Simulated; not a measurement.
Records of electronic-structure calculations.

## How settings change the result for hcp Mg, size series (64 atoms)

The cell holds 64 atoms: 64 Mg. Cell: a = 12.836 Å, b = 12.836 Å, c = 10.422 Å, α = 90.0°, β = 90.0°, γ = 120.0°. It derives from Mg (hcp), repeated 4×4×2. hcp Mg (a = 3.209 A, c = 5.211 A), 4 x 4 x 2 conventional cells; every coordinate displaced by a Gaussian of 0.05 A.

- method: Kohn-Sham DFT, PBE, PAW (set soft_2), plane waves (and 3 further levels or steps)
- program: unnamed code
- settings of one run: cutoff 420 eV, 2×2×2 k-mesh, Fermi-Dirac occupations, smearing width 0.1 eV
- cost: 7 runs, 13 min in all on 8 threads of Arm Neoverse V2, shared host (the runs of this entry)
- notes: The program’s warnings: slots ram shed. At 64 atoms the run with support functions low takes roughly 1.3 times the time of plane waves (whose run also made extra analyses, so the like-for-like ratio is larger), in 9 SCF cycles against 6. Levels near the Fermi energy are neither full nor empty under the smearing, so no gap is quoted. The geometry was built by rule, was displaced at random and isn’t relaxed at this level: its force components are 0.14 eV/Å r.m.s.
- free energy per atom: -1923.8067 eV/atom
- density: 1.737 g/cm³
- pressure: -0.3058 GPa
- r.m.s. force component: 0.1447 eV/Å
- wall time of the 7 DFT runs: 13 min

Tightening the reference moves its forces by 0.0047 % with a cutoff of 500 eV and 0.0036 % with the preset high at the same cutoff, within the tolerance. No finished run tests a denser k-mesh on its own, so convergence there is open, and in a cell without a clear gap sampling can be the largest error. Of the other numerical variants, support functions low (0.30 %) stays within 1 % of the reference; Γ point alone (20 %) lies over 1 %. Among the changes of functional, dispersion, potentials or spin set against this reference, functional r2SCAN (500 eV) moves the forces most, by 13 meV/Å r.m.s. (9.1 %).

[Hosts, paths, dates, database ids (printed as entryN), source tags and the programs' standing remarks are cut or masked in the printed files.]
